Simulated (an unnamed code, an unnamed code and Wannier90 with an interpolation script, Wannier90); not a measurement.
**SiO2 (Stishovite): what limits a Wannier interpolation of GW**

Aim: vary the Wannier model and the GW settings for SiO2 (Stishovite) and see what the interpolated bands lose.

Main program and level: Wannier90 4.0.3; maximally localised Wannier functions from the overlaps of LDA states (plane waves, PAW).

### Step 1. Starting point

Symmetry: P4_2/mnm, No. 136, tetragonal system. The conventional cell has a = 4.177 Å, b = 4.177 Å, c = 2.665 Å, α = 90.00°, β = 90.00°, γ = 90.00°. Nearest to Si lie 6 O at 1.76 to 1.81 Å. Nearest to O lie 3 Si at 1.76 to 1.81 Å. Farther neighbours and most contacts between anions are not listed.

The cell and positions come from the Crystallography Open Database and are kept as given unless a step says otherwise.

### Step 2. Wannier model on 8×8×12, by Wannier90

w.win

```
num_iter = 1200
conv_tol = 1.0e-8
conv_window = 5
dis_num_iter = 4000
dis_conv_tol = 1.0e-8
dis_mix_ratio = 0.7
write_hr = true
use_ws_distance = false
num_print_cycles = 50
! dft wannier90 interface
! projections by site (counted from 0) and shell: 2 2P, 3 2P, 4 2P, 5 2P, 0 3S, 1 3S, 0 3P, 1 3P
! states of the run's bands (counted from 1): 1-30
num_bands = 30
num_wann  = 20
dis_win_min = -0.77
dis_win_max = 26.44
dis_froz_min = -0.77
dis_froz_max = 18.92
guiding_centres = true

begin unit_cell_cart
Ang
                   4.1773                      0.0                      0.0
                      0.0                   4.1773                      0.0
                      0.0                      0.0                   2.6652
end unit_cell_cart

begin atoms_frac
Si                       0.0                      0.0                      0.0
Si                       0.5                      0.5                      0.5
O                     0.3059                   0.3059                      0.0
O                     0.1941                   0.8059                      0.5
O                     0.6941                   0.6941                      0.0
O                     0.8059                   0.1941                      0.5
end atoms_frac

mp_grid = 8 8 12

[... the mesh's points ...]
```

Launch:

```sh
> OMP_NUM_THREADS=1 mpirun -n 8 wannier90.x w > wannier90.x.log
```

Output:

```text
TEM
                                    ------

                              Lattice Vectors (Ang)
                    a_1     4.177300   0.000000   0.000000
                    a_2     0.000000   4.177300   0.000000
                    a_3     0.000000   0.000000   2.665200

                   Unit Cell Volume:      46.50730  (Ang^3)

                        Reciprocal-Space Vectors (Ang^-1)
                    b_1     1.504126   0.000000   0.000000
                    b_2     0.000000   1.504126   0.000000
                    b_3     0.000000   0.000000   2.357491

 *----------------------------------------------------------------------------*
 |   Site       Fractional Coordinate          Cartesian Coordinate (Ang)     |
 +----------------------------------------------------------------------------+
 | si   1   0.00000   0.00000   0.00000   |    0.00000   0.00000   0.00000    |
 | si   2   0.50000   0.50000   0.50000   |    2.08865   2.08865   1.33260    |
 | o    1   0.30590   0.30590   0.00000   |    1.27784   1.27784   0.00000    |
 | o    2   0.19410   0.80590   0.50000   |    0.81081   3.36649   1.33260    |
 | o    3   0.69410   0.69410   0.00000   |    2.89946   2.89946   0.00000    |
 | o    4   0.80590   0.19410   0.50000   |    3.36649   0.81081   1.33260    |
 *----------------------------------------------------------------------------*
                                ------------
                                K-POINT GRID
                                ------------

             Grid size =  8 x  8 x 12      Total points =  768

 *---------------------------------- MAIN ------------------------------------*
 |  Number of Wannier Functions               :                20             |
 |  Number of Objective Wannier Functions     :                20             |
 |  Number of input Bloch states              :                30             |
 |  Output verbosity (1=low, 5=high)          :                 1             |
 |  Timing Level (1=low, 5=high)              :                 1             |
 |  Optimisation (0=memory, 3=speed)          :                 3             |
 |  Length Unit                               :               Ang             |
 |  Post-processing setup (write *.nnkp)      :                 F             |
 |  Using Gamma-only branch of algorithms     :                 F             |
 *----------------------------------------------------------------------------*
 *------------------------------- WANNIERISE ---------------------------------*
 |  Total number of iterations                :              1200             |
 |  Number of CG steps before reset           :                 5             |
 |  Trial step length for line search         :             2.000             |
 |  Convergence tolerence                     :         0.100E-07             |
[...]
Cycle:   1050
[...]
Sum of centres and spreads ( 32.485072, 31.636397, 12.485975 )    38.56283284

   1050    -0.996E-03     3.3991787988       38.5628328369      95.46  <-- CONV
        O_D=      2.6236526 O_OD=     13.2580929 O_TOT=     38.5628328 <-- SPRD
 Delta: O_D= -0.3588588E-03 O_OD= -0.6368932E-03 O_TOT= -0.9957520E-03 <-- DLTA
 ------------------------------------------------------------------------------
 Cycle:   1100
[...]
Sum of centres and spreads ( 32.484321, 31.634157, 12.481788 )    38.52912521

   1100    -0.309E-02     4.6890423492       38.5291252080      97.52  <-- CONV
        O_D=      2.6119911 O_OD=     13.2360469 O_TOT=     38.5291252 <-- SPRD
 Delta: O_D= -0.3104258E-02 O_OD=  0.1800734E-04 O_TOT= -0.3086251E-02 <-- DLTA
 ------------------------------------------------------------------------------
 Cycle:   1150
[...]
Sum of centres and spreads ( 32.479654, 31.629429, 12.475477 )    38.45543773

   1150     0.947E-02     6.0940946706       38.4554377341      99.59  <-- CONV
        O_D=      2.5977401 O_OD=     13.1766103 O_TOT=     38.4554377 <-- SPRD
 Delta: O_D=  0.9977923E-02 O_OD= -0.5088912E-03 O_TOT=  0.9469032E-02 <-- DLTA
 ------------------------------------------------------------------------------
 Cycle:   1200
[...]
Sum of centres and spreads ( 32.479025, 31.627318, 12.482055 )    38.38564352

   1200     0.337E-03     3.3995164776       38.3856435207     101.57  <-- CONV
        O_D=      2.5650011 O_OD=     13.1395551 O_TOT=     38.3856435 <-- SPRD
 Delta: O_D=  0.1215215E-02 O_OD= -0.8786046E-03 O_TOT=  0.3366105E-03 <-- DLTA
 ------------------------------------------------------------------------------
 Final State
[...]
WF centre and spread   19  (  1.952960,  2.011028,  1.335438 )     2.33403789
  WF centre and spread   20  (  1.971697,  1.864484,  1.332978 )     2.35476482
  Sum of centres and spreads ( 32.479025, 31.627318, 12.482055 )    38.38564352

         Spreads (Ang^2)       Omega I      =    22.681087283
        ================       Omega D      =     2.565001140
                               Omega OD     =    13.139555097
    Final Spread (Ang^2)       Omega Total  =    38.385643521
 ------------------------------------------------------------------------------

 Writing checkpoint file w.chk... done

 *---------------------------------------------------------------------------*
 |                               PLOTTING                                    |
 *---------------------------------------------------------------------------*

 *===========================================================================*
 |                             TIMING INFORMATION                            |
 *===========================================================================*
 |    Tag                                                Ncalls      Time (s)|
 |---------------------------------------------------------------------------|
 |kmesh: get                                        :         1         0.176|
 |overlap: read                                     :         1         2.587|
 |dis: main                                         :         1        53.961|
 |wann: main                                        :         1        47.744|
 |plot: main                                        :         1         0.607|
 *---------------------------------------------------------------------------*
 All done: wannier90 exiting
```

Run time: 1.8 min. Hardware: 8 MPI ranks of Arm Neoverse V2, shared host.

The loop ended before it converged.

### Step 3. Wannier model on 8×8×12, by Wannier90

Localised functions give a small Hamiltonian that interpolates between mesh points at no cost.

w.win, as its differences from that of step 2:

```diff
@@ -11,9 +11,9 @@
 ! projections by site (counted from 0) and shell: 2 2P, 3 2P, 4 2P, 5 2P, 0 3S, 1 3S, 0 3P, 1 3P
-! states of the run's bands (counted from 1): 1-30
-num_bands = 30
+! states of the run's bands (counted from 1): 1-32
+num_bands = 32
 num_wann  = 20
 dis_win_min = -0.77
-dis_win_max = 26.44
+dis_win_max = 28.48
 dis_froz_min = -0.77
-dis_froz_max = 18.92
+dis_froz_max = 19.92
 guiding_centres = true
```

Output:

```text
[banner, memory and clock lines left out]
TEM
                                    ------

                              Lattice Vectors (Ang)
                    a_1     4.177300   0.000000   0.000000
                    a_2     0.000000   4.177300   0.000000
                    a_3     0.000000   0.000000   2.665200

                   Unit Cell Volume:      46.50730  (Ang^3)

                        Reciprocal-Space Vectors (Ang^-1)
                    b_1     1.504126   0.000000   0.000000
                    b_2     0.000000   1.504126   0.000000
                    b_3     0.000000   0.000000   2.357491

 *----------------------------------------------------------------------------*
 |   Site       Fractional Coordinate          Cartesian Coordinate (Ang)     |
 +----------------------------------------------------------------------------+
 | si   1   0.00000   0.00000   0.00000   |    0.00000   0.00000   0.00000    |
 | si   2   0.50000   0.50000   0.50000   |    2.08865   2.08865   1.33260    |
 | o    1   0.30590   0.30590   0.00000   |    1.27784   1.27784   0.00000    |
 | o    2   0.19410   0.80590   0.50000   |    0.81081   3.36649   1.33260    |
 | o    3   0.69410   0.69410   0.00000   |    2.89946   2.89946   0.00000    |
 | o    4   0.80590   0.19410   0.50000   |    3.36649   0.81081   1.33260    |
 *----------------------------------------------------------------------------*
                                ------------
                                K-POINT GRID
                                ------------

             Grid size =  8 x  8 x 12      Total points =  768

 *---------------------------------- MAIN ------------------------------------*
 |  Number of Wannier Functions               :                20             |
[...]
Sum of centres and spreads ( 33.418400, 33.418400, 13.326000 )    27.15658252

     50    -0.164E-05     0.0008587789       27.1565825171      10.02  <-- CONV
        O_D=      0.0039202 O_OD=      5.1309662 O_TOT=     27.1565825 <-- SPRD
 Delta: O_D= -0.2021293E-06 O_OD= -0.1433852E-05 O_TOT= -0.1635982E-05 <-- DLTA

             <<<     Delta < 1.000E-08  over  5 iterations     >>>
             <<< Wannierisation convergence criteria satisfied >>>

 Final State
[...]
WF centre and spread   19  (  2.088650,  2.088650,  1.332600 )     2.01489487
  WF centre and spread   20  (  2.088650,  2.088650,  1.332600 )     2.01489487
  Sum of centres and spreads ( 33.418400, 33.418400, 13.326000 )    27.15657611

         Spreads (Ang^2)       Omega I      =    22.021696103
        ================       Omega D      =     0.003918586
                               Omega OD     =     5.130961417
    Final Spread (Ang^2)       Omega Total  =    27.156576106

 Writing checkpoint file w.chk... done

 *---------------------------------------------------------------------------*
 |                               PLOTTING                                    |
 *---------------------------------------------------------------------------*

 *===========================================================================*
 |                             TIMING INFORMATION                            |
 *===========================================================================*
 |    Tag                                                Ncalls      Time (s)|
 |---------------------------------------------------------------------------|
 |kmesh: get                                        :         1         0.176|
 |overlap: read                                     :         1         2.885|
 |dis: main                                         :         1         8.293|
 |wann: main                                        :         1         3.038|
 |plot: main                                        :         1         0.611|
 *---------------------------------------------------------------------------*
 All done: wannier90 exiting
```

Run time: 18 s. Hardware: 8 MPI ranks.

Numbers from this step:

```
gauge-invariant spread     : 22.02 Å²
diagonal spread            : 0.003919 Å²
off-diagonal spread        : 5.131 Å²
total spread               : 27.16 Å²
disentanglement steps      : 383
r.m.s. interpolation error : 0.001317 eV
r.m.s. error near the gap  : 0.002316 eV
```

Near the gap the model misses directly solved bands by 2.3 meV r.m.s. and by 39 meV at most in the window tested. This tests the starting bands, not the corrections carried with them.

Frozen up to 9.61 eV; above it the model need not follow the bands. Electronic bands along the path, in eV, zero at the valence-band top:

| point | band 13 | band 14 | band 15 | band 16 | band 17 | band 18 | band 19 | band 20 |
| --- | --- | --- | --- | --- | --- | --- | --- | --- |
| Γ | -2.54 | -0.90 | -0.90 | 0.00 | 5.61 | 6.47 | 8.36 | 8.36 |
| halfway | -2.50 | -2.10 | -1.00 | -0.47 | 6.46 | 7.01 | 8.53 | 8.54 |
| X | -2.72 | -2.72 | -1.08 | -1.08 | 7.63 | 7.63 | 8.91 | 8.91 |
| halfway | -2.96 | -2.96 | -1.50 | -1.50 | 7.40 | 7.40 | 9.39 | 9.39 |
| M | -2.72 | -2.72 | -2.32 | -2.32 | 7.29 | 7.29 | 9.90 | 9.90 |
| halfway | -2.60 | -2.52 | -1.48 | -0.82 | 6.68 | 7.50 | 8.51 | 9.31 |
| Γ | -2.54 | -0.90 | -0.90 | 0.00 | 5.61 | 6.47 | 8.36 | 8.36 |
| halfway | -4.41 | -1.54 | -1.54 | -0.81 | 7.40 | 9.73 | 10.97 | 11.40 |
| Z | -3.16 | -3.16 | -2.72 | -2.72 | 8.91 | 8.91 | 12.56 | 12.56 |
| halfway | -2.85 | -2.85 | -2.30 | -2.30 | 8.82 | 8.82 | 10.77 | 10.77 |
| R | -2.32 | -2.32 | -1.80 | -1.80 | 8.60 | 8.60 | 9.74 | 9.74 |
| halfway | -2.29 | -2.29 | -1.66 | -1.66 | 7.58 | 7.58 | 11.00 | 11.00 |
| A | -1.79 | -1.79 | -1.57 | -1.57 | 7.05 | 7.05 | 11.19 | 11.19 |
| halfway | -2.61 | -2.51 | -2.38 | -1.87 | 7.88 | 8.36 | 10.48 | 12.11 |
| Z | -3.16 | -3.16 | -2.72 | -2.72 | 8.91 | 8.91 | 12.56 | 12.56 |
| jump to X | -2.72 | -2.72 | -1.08 | -1.08 | 7.63 | 7.63 | 8.91 | 8.91 |
| halfway | -2.92 | -2.92 | -1.46 | -1.46 | 8.95 | 8.95 | 10.58 | 10.58 |
| R | -2.32 | -2.32 | -1.80 | -1.80 | 8.60 | 8.60 | 9.74 | 9.74 |
| jump to M | -2.72 | -2.72 | -2.32 | -2.32 | 7.29 | 7.29 | 9.90 | 9.90 |
| halfway | -1.97 | -1.97 | -1.74 | -1.74 | 8.02 | 8.02 | 11.95 | 11.95 |
| A | -1.79 | -1.79 | -1.57 | -1.57 | 7.05 | 7.05 | 11.19 | 11.19 |

The same for Kohn-Sham, solved directly:

| point | band 13 | band 14 | band 15 | band 16 | band 17 | band 18 | band 19 | band 20 |
| --- | --- | --- | --- | --- | --- | --- | --- | --- |
| Γ | -2.54 | -0.90 | -0.90 | 0.00 | 5.61 | 6.47 | 8.36 | 8.36 |
| X | -2.72 | -2.72 | -1.08 | -1.08 | 7.63 | 7.63 | 8.91 | 8.91 |
| M | -2.72 | -2.72 | -2.32 | -2.32 | 7.29 | 7.29 | 9.89 | 9.89 |
| Γ | -2.54 | -0.90 | -0.90 | 0.00 | 5.61 | 6.47 | 8.36 | 8.36 |
| Z | -3.16 | -3.16 | -2.72 | -2.72 | 8.91 | 8.91 | 12.41 | 12.41 |
| R | -2.32 | -2.32 | -1.80 | -1.80 | 8.60 | 8.60 | 9.73 | 9.73 |
| A | -1.79 | -1.79 | -1.57 | -1.57 | 7.05 | 7.05 | 10.77 | 10.77 |
| Z | -3.16 | -3.16 | -2.72 | -2.72 | 8.91 | 8.91 | 12.41 | 12.41 |
| X | -2.72 | -2.72 | -1.08 | -1.08 | 7.63 | 7.63 | 8.91 | 8.91 |
| R | -2.32 | -2.32 | -1.80 | -1.80 | 8.60 | 8.60 | 9.73 | 9.73 |
| M | -2.72 | -2.72 | -2.32 | -2.32 | 7.29 | 7.29 | 9.89 | 9.89 |
| A | -1.79 | -1.79 | -1.57 | -1.57 | 7.05 | 7.05 | 10.77 | 10.77 |

[end of part 1 of 3]

[Paths, hosts, dates, memory and timing lines, banners, echoed tables and standing remarks are left out of the program output.]

[Logs are printed without paths, hosts, clocks, repeated set-up lines and the standing remarks that a program may print on its own settings, such as how far it seeks lower states.]

[Runs of the session that timed out or met a known fault of the program may be left out.]

[Hosts, paths, dates, database ids (printed as entryN), source tags and the programs' standing remarks are cut or masked in the printed files.]
